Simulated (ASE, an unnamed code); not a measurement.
# Twisted 1T-MgBr2 bilayer, 13.17° (114 atoms): support functions against a reference, part 2 of 2

Aim: test how closely localised support functions follow the reference on twisted 1T-MgBr2 bilayer, 13.17° (114 atoms), and at what cost. A setting counts as converged where the r.m.s. difference of forces stays under 1 % of the r.m.s. force.

unnamed code; Kohn-Sham DFT, PBE+D3(BJ), PAW (set soft_2), plane waves.

The cell: 38 Mg and 76 Br. Beside vacuum, support functions can miss their usual error bounds without a warning. The Brillouin zone is sampled at Γ only, in a cell whose shortest periodic width is 14 Å.

So far: Set-up; Plane-wave single point.

## 3. Structure statistics

These statistics describe the geometry on which the runs were made.

Normalised to the volume that the atoms fill. g(r), total and by pair (bins of 0.2 Å):

```csv
r (Å),total,Br-Br,Br-Mg,Mg-Mg
2.60,5.20,0.00,11.65,0.00
2.80,0.07,0.00,0.15,0.00
3.00,0.00,0.00,0.00,0.00
3.20,0.06,0.15,0.00,0.00
3.40,0.12,0.26,0.00,0.00
3.60,0.14,0.31,0.00,0.00
3.80,5.21,8.81,0.00,11.54
4.00,0.07,0.16,0.00,0.00
4.20,0.09,0.21,0.00,0.00
4.40,0.07,0.15,0.00,0.00
4.60,1.84,0.16,3.98,0.00
4.80,0.19,0.13,0.29,0.00
5.00,0.18,0.13,0.27,0.00
5.20,0.22,0.22,0.27,0.00
5.40,0.81,1.55,0.27,0.00
5.60,0.16,0.09,0.27,0.00
5.80,0.15,0.14,0.19,0.00
6.00,2.23,0.10,4.91,0.00
6.20,0.27,0.33,0.19,0.38
6.40,0.29,0.30,0.23,0.50
6.60,2.45,4.23,0.23,4.21
6.80,0.24,0.29,0.16,0.38
7.00,0.27,0.26,0.22,0.48
7.20,0.28,0.35,0.21,0.31
7.40,0.23,0.25,0.16,0.43
7.60,1.23,1.71,0.27,3.19
7.80,0.33,0.30,0.36,0.36
```

Bonds by pair of elements; cutoffs follow the first minimum of g(r), held within bounds set by covalent radii, and pairs that aren't listed don't count as bonded:

```csv
pair A-B,cutoff (Å),bonds,mean length (Å),spread (Å),shortest (Å),B about A,A about B
Br-Mg,3.08,228,2.67,0.015,2.63,3,6
```

How many atoms have how many bonded neighbours:

```csv
element,mean,3,6
Br,3,76,0
Mg,6,0,38
```

Bond angles, per cent of each kind in bins of 5°:

```csv
angle (°),Br-Mg-Br,Mg-Br-Mg
85–90,40.0,0.0
90–95,40.0,100.0
95–100,0.0,0.0
100–105,0.0,0.0
105–110,0.0,0.0
110–115,0.0,0.0
115–120,0.0,0.0
120–125,0.0,0.0
125–130,0.0,0.0
130–135,0.0,0.0
135–140,0.0,0.0
140–145,0.0,0.0
145–150,0.0,0.0
150–155,0.0,0.0
155–160,0.0,0.0
160–165,0.0,0.0
165–170,0.0,0.0
170–175,0.0,0.0
175–180,20.0,0.0
```

Bond angles (no mean is given where the spread exceeds 20°):

```csv
angle,count,mean (°),spread (°)
Br-Mg-Br,570,-,-
Mg-Br-Mg,228,91.5,0.4
```

By these cutoffs all Br atoms have 3 and all Mg atoms have 6 bonded neighbours.

The surroundings of Br41, which bears the longest force, nearest first, numbered as they follow in the input and with coordinates relative to it.

```csv
atom,x,y,z,distance (Å),bonds,Löwdin charge (e),Fx,Fy,Fz (eV/Å)
Br41,0.00,0.00,0.00,0.00,3,-0.61,0.073,-0.134,-0.581
Mg52,-1.31,1.75,-1.52,2.66,6,1.41,-0.059,0.116,0.119
Mg7,2.17,0.24,-1.52,2.67,6,1.41,0.079,0.000,0.091
Mg40,-0.87,-2.03,-1.51,2.68,6,1.41,-0.051,-0.014,0.092
Br78,-0.29,0.33,3.11,3.14,3,-0.61,-0.071,0.036,0.563
Br54,0.88,2.00,-3.00,3.71,3,-0.61,-0.016,0.089,-0.206
Br30,-2.20,-0.26,-2.98,3.71,3,-0.61,0.037,-0.041,-0.256
Br42,1.31,-1.78,-3.01,3.74,3,-0.61,-0.003,-0.027,-0.135
Br50,3.50,-1.51,-0.02,3.81,3,-0.61,0.149,0.052,-0.348
Br53,-0.44,3.79,-0.01,3.82,3,-0.61,-0.149,-0.113,-0.468
Br8,3.07,2.27,0.00,3.82,3,-0.61,-0.047,0.073,-0.561
Br26,-3.07,-2.28,0.00,3.83,3,-0.61,0.127,-0.141,-0.238
Br29,-3.52,1.52,-0.01,3.83,3,-0.61,0.031,-0.172,-0.243
Br38,0.44,-3.82,-0.01,3.84,3,-0.61,0.126,0.012,-0.172
```

The column of bonds counts only the pairs Br-Mg within 3.08 Å; other neighbours, such as metal atoms beside each other in a compound, aren't counted, and periodic images can show an atom twice.

## 4. Support functions medium

With localised support functions most steps grow linearly with size, though the diagonalisation grows faster unless the density matrix is cut; this run measures error and cost at this size.

This step: Kohn-Sham DFT, PBE+D3(BJ), PAW (set soft_2), localised support functions (medium) (unnamed code).

Input file input.yaml:

```yaml
crystal:
  lattice:
    - [16.651, 0.0, 0.0]
    - [-8.3255, 14.42019, 0.0]
    - [0.0, 0.0, 21.12]
  atoms:
    [... the 114 atom lines of step 2 ...]
kpoints:
  mp_grid: { grid: [1, 1, 1] }
hamiltonian:
  xc: pbe
  dispersion: d3bj
scf:
  occupations: { method: fixed }
  eigensolver: { kind: { support_functions: { accuracy: medium } } }
  mixing: { beta: 0.2 }
  max_iter: 150
output:
  forces: true
  eigenvalues: true
```

On the command line:

```bash
$ dft run input.yaml --threads 8 --pin off --max-ram 15872MiB --backend cpu --events-out ev --progress --plain --runs-dir out
```

Numbers of over 12 decimals in the logs are rounded to 6 here.

The log of the run:

```text
Warning: scf.eigensolver.kind.support_functions: disabling space-group detection — the functions' gradient is summed over unrotated k-points, so no spatial operation reduces the k-mesh or symmetrises the density; time reversal is kept, so that k and −k are solved as one point where they differ and the mesh holds both, and exact exchange and, on two spinor components, a DFT+U term hold to it where the run has them: [...]
settings of this run that can trade accuracy for cost: scf.eigensolver.kind.support_functions [...]
[...]
Crystal: 114 atoms, lattice volume = 5071.136 Å³
Basis set: ecut = 420 eV, 99053 PW (Γ), exchange–correlation on 240×240×288 points (8 copies of the dense FFT grid, shifted against one another)
Bands: 548, of which v1, the nominal top of the filled ones, is band 456 counted from 1 (455 counted from 0)
Symmetry: 1 space group operations
k-points: 1
[...]
SCF iter   1: F=—  HF=-284805.325079 eV  |F-HF|=—  |Δ(HF+E_count)|=         —  Δρ=2.05e-2  dr2=4.97e1  ethr=1.00e-1
[...]
SCF iter  16: F=—  HF=-284821.591220 eV  |F-HF|=—  |Δ(HF+E_count)|=   1.00e-3  Δρ=4.68e-6  dr2=5.61e-7  ethr=9.19e-10  κ⁻¹=3.3e-6(r=7)
SCF iter  17: F=-284821.592104 eV  HF=-284821.592105 eV  |F-HF|=2.38e-7  |Δ(HF+E_count)|=   8.84e-4  Δρ=4.15e-6  dr2=5.16e-7  ethr=6.15e-11
SCF 1 converged in 17 iterations: F = -284821.612241 eV  dr2 = 5.16e-7
[...]
SCF converged after 17 iterations
Stability not checked: this state was not tested for a lower state beside it, because the mixer in use, unlike msr1, does not test its closes by its own steps (another_mixer; see scf.mixing.algorithm and scf.lower_state_search)
Free energy (F): -284821.612241 eV
[...]
Internal energy: -284821.612241 eV  (E = F + TS)
E sigma→0 (E₀):  -284821.612241 eV
Fermi energy:    -1.209308 eV
[...]
Σ components = -284821.612241   (vs F -284821.612241, Δ=0.00e0)
--- Forces (eV/Å), atoms counted from 1 ---
  atom   1  Mg     0.00965694     0.10445717     0.00666624
  atom   2  Br     0.04555440     0.00304564    -0.01003626
  atom   3  Br    -0.05534842    -0.04575090    -0.11947446
  atom   4  Mg    -0.06542169    -0.08795306    -0.03321985
[...]
atom 114  Br     0.00613137    -0.02240958     0.02821679
  max |Σ_I F_I| component: 5.65e-4 eV/Å
--- Band table (eV) ---
[...]
```

Run time: 3.3 min. Hardware: 8 threads of Arm Neoverse V2, shared host; peak memory 7.7 GiB; 26 min of CPU time.

The program notes that the band table was not solved further than the SCF left it and it switched symmetry off.

Keys that differ from the reference: support_functions.accuracy = "medium", scf.max_iter = 150 and scf.mixing.beta = 0.2.

Forces differ from the reference by 0.29 meV/Å r.m.s., 0.25 % of their size, well within a tolerance of 1 %; the energy by -0.66 meV/atom. It took 3.3 min and 17 cycles; the reference's time can't be set against it, since the two runs asked for unlike analyses.

## 5. Cost against change

Differences are against the plane-wave reference (Kohn-Sham DFT, PBE+D3(BJ), PAW (set soft_2), plane waves), whose r.m.s. force component is 0.115 eV/Å. Energies are set beside the reference only for runs with its functional, potentials and electron count. Times are for 8 threads of Arm Neoverse V2, shared host. The reference's time includes the DOS and grids, which some other runs skip.

```csv
run,"Δ force, r.m.s. (meV/Å)",share of r.m.s. force (%),Δ energy (meV/atom),Δ gap (eV),cycles,time,host memory (GiB)
reference,-,-,-,-,6,67 s,6.8
support functions medium,0.293,0.255,-0.658,-4.0e-4,17,3.3 min,7.7
```

## 6. Summary of results

```json
{
  "free energy per atom": "-2498.4345 eV/atom",
  "r.m.s. force component": "0.1151 eV/Å",
  "gap (highest filled to lowest empty level)": "4.535 eV",
  "potential in mid-vacuum, over the Fermi level": "7.116 eV",
  "wall time of the 2 DFT runs": "4.4 min"
}
```

**Reading.** Against plane waves at 420 eV, the forces differ by 0.29 meV/Å (0.25 %) with support functions medium. At 114 atoms the run with support functions medium takes roughly 2.9 times the time of plane waves (whose run also made extra analyses, so the like-for-like ratio is larger), in 17 SCF cycles against 6. Differences between support functions and plane waves include what basis error the plane-wave run still has.

The highest filled and lowest empty levels differ by 4.54 eV at Γ alone; the mesh holds the band edges only if they fold onto it, so the gap at this level can be narrower or closed, while semilocal functionals tend to narrow gaps against experiment. The potential stands 7.12 eV above the highest filled level over the upper face and 7.12 eV under the lower one, a reading of the ionisation potential at this level on the run's k-points. With the cutoffs above, all Br atoms have 3 and all Mg atoms have 6 bonded neighbours.

What to keep in mind: The geometry was built by rule, was displaced at random and isn't relaxed at this level: its force components are 0.12 eV/Å r.m.s.

[Logs are printed without paths, hosts, clocks, repeated set-up lines and the standing remarks that a program may print on its own settings, such as how far it seeks lower states.]

[Hosts, paths, dates, database ids (printed as entryN), source tags and the programs' standing remarks are cut or masked in the printed files.]
